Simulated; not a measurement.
# MgF2(110) slab (54 atoms): cost and accuracy of settings, part 4 of 4

One fixed geometry of MgF2(110) slab (54 atoms) is solved on a ladder of settings. A setting counts as converged where the r.m.s. difference of forces stays under 1 % of the r.m.s. force.

Kohn-Sham DFT, PBE, PAW (set soft_2), plane waves.

So far. Step 10 (Cutoff 600 eV): Forces differ from the reference by 0.30 meV/Å r.m.s., 0.061 % of their size, well within a tolerance of 1 %; the energy by -3.4 meV/atom. Step 11 (Other settings): Forces differ from the reference by 0.007 meV/Å r.m.s., 0.0014 % of their size, well within a tolerance of 1 %.

## Step 13: What the reference run shows (continued)

Valence density in the ca plane at fractional y = 0.493, with atoms of Mg and F within 0.2 Å of it. It is the smooth field of the valence electrons, not physical close to the nuclei.

Ten steps, logarithmic in the rise over the least value, from '0' (0 e/Å³) to '9' (24 e/Å³), each cell a mean:
```
00000000000147752114775216873146752114775200
00000000000024431112442101331123421112443100
00000000000001114652111000100001114652111000
00000000000000017984000000100000017984000000
00000000000000016873100000000000016883100000
00000000000012222432221000110012222432221000
00000000000135641113564214652135642113564100
00000000000157852114786327984257852114786200
00000000000147752114775216873247752114775200
00000000000024431212342102331124431112443100
00000000000001115752110000000001114752110000
00000000000000027983000000000000027983000000
00000000000000016872000000000000016872000000
00000000000012222321221000110012222321221000
00000000000135542113564214651135642113564200
00000000000147862114786327983247862114786300
00000000000147752114675226873146752114675200
00000000000024431112443102431123431112443100
00000000000001114752111000100001114752111000
00000000000000017984000000100000027983000000
00000000000000016873000000100000016873000000
00000000000012212331221000110012222431221000
00000000000135531113554114652135642113554100
00000000000258852125785227984247862114786300
```
Columns run along c (16.0 Å, from fractional 0.00 to 0.84 of the cell), rows up along a (9.2 Å). Atoms in or near the plane, at fractional coordinates: Mg at (0.33, 0.17), F at (0.26, 0.00), F at (0.40, 0.00), Mg at (0.50, 0.00), Mg at (0.67, 0.17), F at (0.60, 0.00), F at (0.74, 0.00), Mg at (0.33, 0.50), F at (0.26, 0.33), F at (0.40, 0.33), Mg at (0.50, 0.33), Mg at (0.67, 0.50), F at (0.60, 0.33), F at (0.74, 0.33) and more.

Mean Löwdin charges: F -0.78, Mg +1.67 e (they miss 0.43 % of the electrons, so they add up to more than the cell's charge). The potential stands 8.02 eV above the highest filled level over the upper face and 8.03 eV under the lower one, a reading of the ionisation potential at this level on the run's k-points.

## Step 14: Local order

Bonds and neighbours are counted at the geometry of the runs.

Normalised to the volume that the atoms fill. Pair distribution functions g(r), in bins of 0.1 Å:

```
r (Å)  total   F-F   F-Mg  Mg-Mg
 1.85   0.00  0.00   0.00   0.00
 1.95   5.63  0.00  12.70   0.00
 2.05   3.71  0.00   8.36   0.00
 2.15   0.00  0.00   0.00   0.00
 2.25   0.00  0.00   0.00   0.00
 2.35   0.00  0.00   0.00   0.00
 2.45   0.00  0.00   0.00   0.00
 2.55   0.77  1.73   0.00   0.00
 2.65   0.21  0.47   0.00   0.00
 2.75   1.66  3.73   0.00   0.00
 2.85   3.86  8.69   0.00   0.00
 2.95   0.00  0.00   0.00   0.00
 3.05   2.00  2.91   0.00   6.32
 3.15   0.11  0.25   0.00   0.00
 3.25   0.10  0.23   0.00   0.00
 3.35   0.65  1.46   0.00   0.00
 3.45   0.60  0.07   1.29   0.00
 3.55   2.11  0.00   2.88   7.45
 3.65   2.40  0.00   3.47   7.70
 3.75   0.03  0.00   0.06   0.00
 3.85   0.00  0.00   0.00   0.00
 3.95   0.79  1.77   0.00   0.00
 4.05   0.99  0.71   1.53   0.00
 4.15   1.39  0.00   3.12   0.00
 4.25   0.00  0.00   0.00   0.00
 4.35   0.00  0.00   0.00   0.00
 4.45   0.20  0.45   0.00   0.00
 4.55   1.53  1.86   1.30   1.10
 4.65   2.81  1.45   4.24   2.59
 4.75   1.18  0.00   2.65   0.00
 4.85   0.06  0.00   0.14   0.00
 4.95   1.56  3.52   0.00   0.00
 5.05   0.62  1.39   0.00   0.00
 5.15   1.51  3.39   0.00   0.00
 5.25   0.07  0.15   0.00   0.00
 5.35   0.00  0.00   0.00   0.00
 5.45   1.15  0.16   2.28   0.55
 5.55   1.92  2.32   0.67   5.33
 5.65   0.64  0.08   0.00   5.48
 5.75   0.65  0.59   0.86   0.00
 5.85   1.18  1.16   1.49   0.00
 5.95   0.90  0.00   2.03   0.00
 6.05   0.33  0.35   0.16   0.89
 6.15   0.58  0.44   0.69   0.70
```

Bonds by pair of elements; cutoffs follow the first minimum of g(r), held within bounds set by covalent radii, and pairs that aren't listed don't count as bonded:

```
pair A-B  cutoff (Å)  bonds  mean length (Å)  spread (Å)  shortest (Å)  B about A  A about B
    F-Mg        2.43    102             1.99       0.029          1.93       2.83       5.67
```

How many atoms have how many bonded neighbours:

```
element  mean  2   3  5   6
      F  2.83  6  30  0   0
     Mg  5.67  0   0  6  12
```

Bond angles (no mean is given where the spread exceeds 20°):

```
  angle  count  mean (°)  spread (°)
 F-Mg-F    240         -           -
Mg-F-Mg     96       119        14.9
```

Bond length by coordination (bonds to H left out):

```
element  coordination  atoms  mean bond length (Å)
      F             2      6                  2.00
      F             3     30                  1.99
     Mg             5      6                  1.99
     Mg             6     12                  1.99
```

First main peaks of g(r), for some of the pairs, lie near 2.81 Å (F-F) and 1.99 Å (F-Mg). With the cutoffs above, 83 % of F atoms have 3 and 67 % of Mg atoms have 6 bonded neighbours.

The surroundings of F21, which has 2 bonded neighbours where the commonest count for F is 3, nearest first, numbered as they follow in the input and with coordinates relative to it.

```
atom      x      y     z  distance (Å)  bonds  Löwdin charge (e)     Fx     Fy  Fz (eV/Å)
 F21   0.00   0.00  0.00          0.00      2              -0.79   0.23   0.07       0.45
 Mg2  -1.50   0.01  1.27          1.96      6               1.66  -0.18  -0.05      -1.55
Mg20   1.58   0.02  1.23          2.01      6               1.66  -0.46  -0.22      -1.29
 F22   0.02   0.00  2.56          2.56      3              -0.78   0.13   0.11       0.27
  F6  -1.49  -1.97  1.27          2.78      3              -0.78  -0.16  -0.92      -0.36
  F5  -1.51   1.98  1.24          2.79      3              -0.78   0.02   0.92      -0.31
 F24   1.53  -1.96  1.26          2.79      3              -0.78   0.21  -1.04      -0.42
 F23   1.58   1.97  1.25          2.82      3              -0.78  -0.02   1.10      -0.37
```

The column of bonds counts only the pairs F-Mg within 2.43 Å; other neighbours, such as metal atoms beside each other in a compound, aren't counted, and periodic images can show an atom twice.

## Step 15: What came out

| Property | Result |
| --- | --- |
| free energy per atom | -1181.7288 eV/atom |
| r.m.s. force component | 0.4984 eV/Å |
| gap (highest filled to lowest empty level) | 4.825 eV |
| potential in mid-vacuum, over the Fermi level | 8.022 eV |
| wall time of the 10 DFT runs | 3.1 min |

In words: Tightening the reference moves its forces by 0.061 % with a cutoff of 600 eV, 0.17 % with the k-mesh 2×3×1 and 1.2 % with cutting off the images along the normal, so it isn't converged in the treatment of images. Of the other numerical variants, crystal.symmetry.detect = false, scf.convergence.dr2_threshold = 1e-11, scf.mixing.algorithm = "broyden" and scf.mixing.beta = 0.1 (0.0014 %) stays within 1 % of the reference; Γ point alone (1.2 %) lies over 1 %. Among the changes of functional, dispersion, potentials or spin set against this reference, functional PBE0 moves the forces most, by 72 meV/Å r.m.s. (15 %). The gap changes by +2.81 eV with PBE0.

In the run with isolated slab (cell lengthened by the program): the potential stands 7.89 eV above the highest filled level over the upper face and 8.09 eV under the lower one, a reading of the ionisation potential at this level on the run's k-points; the difference is the slab's dipole. In the reference run: between filled and empty levels lie 4.83 eV (on the run's k-points); a semilocal functional tends to put such gaps too low. The potential stands 8.02 eV above the highest filled level over the upper face and 8.03 eV under the lower one, a reading of the ionisation potential at this level on the run's k-points. With the cutoffs above, 83 % of F atoms have 3 and 67 % of Mg atoms have 6 bonded neighbours.

**Limits.** The geometry was built by rule, was displaced at random and isn't relaxed at this level: its force components are 0.50 eV/Å r.m.s.

Wall times in the study that this comes from, which may hold more runs than are used here (MgF2, 54 atoms), all on 8 threads of AMD EPYC 9R45 (Zen 5), shared host:

| run | level | k-mesh | cutoff | runs | wall time |
| --- | --- | --- | --- | --- | --- |
| SCF and DOS | PBE | 1×2×1 | 420 eV | 3 | 4.7 to 11 s each |
| SCF and DOS | PBE | 1×2×1 | 1500 eV | 1 | 25 s |
| SCF and DOS | PBE+D3(BJ) | 1×2×1 | 420 eV | 1 | 4.3 s |
| SCF and DOS | BLYP | 1×2×1 | 420 eV | 1 | 3.8 s |
| SCF and DOS | PBE | 2×3×1 | 420 eV | 1 | 11 s |
| SCF and DOS (altered settings) | PBE | 1×1×1 | 420 eV | 1 | 2.1 s |
| SCF and DOS | PBE0 | 1×2×1 | 420 eV | 1 | 1.9 min |
| SCF and DOS | PBE | 1×2×1 | 600 eV | 1 | 5.8 s |

[Logs are printed without paths, hosts, clocks, repeated set-up lines and the standing remarks that a program may print on its own settings, such as how far it seeks lower states.]

[Hosts, paths, dates, database ids (printed as entryN), source tags and the programs' standing remarks are cut or masked in the printed files.]
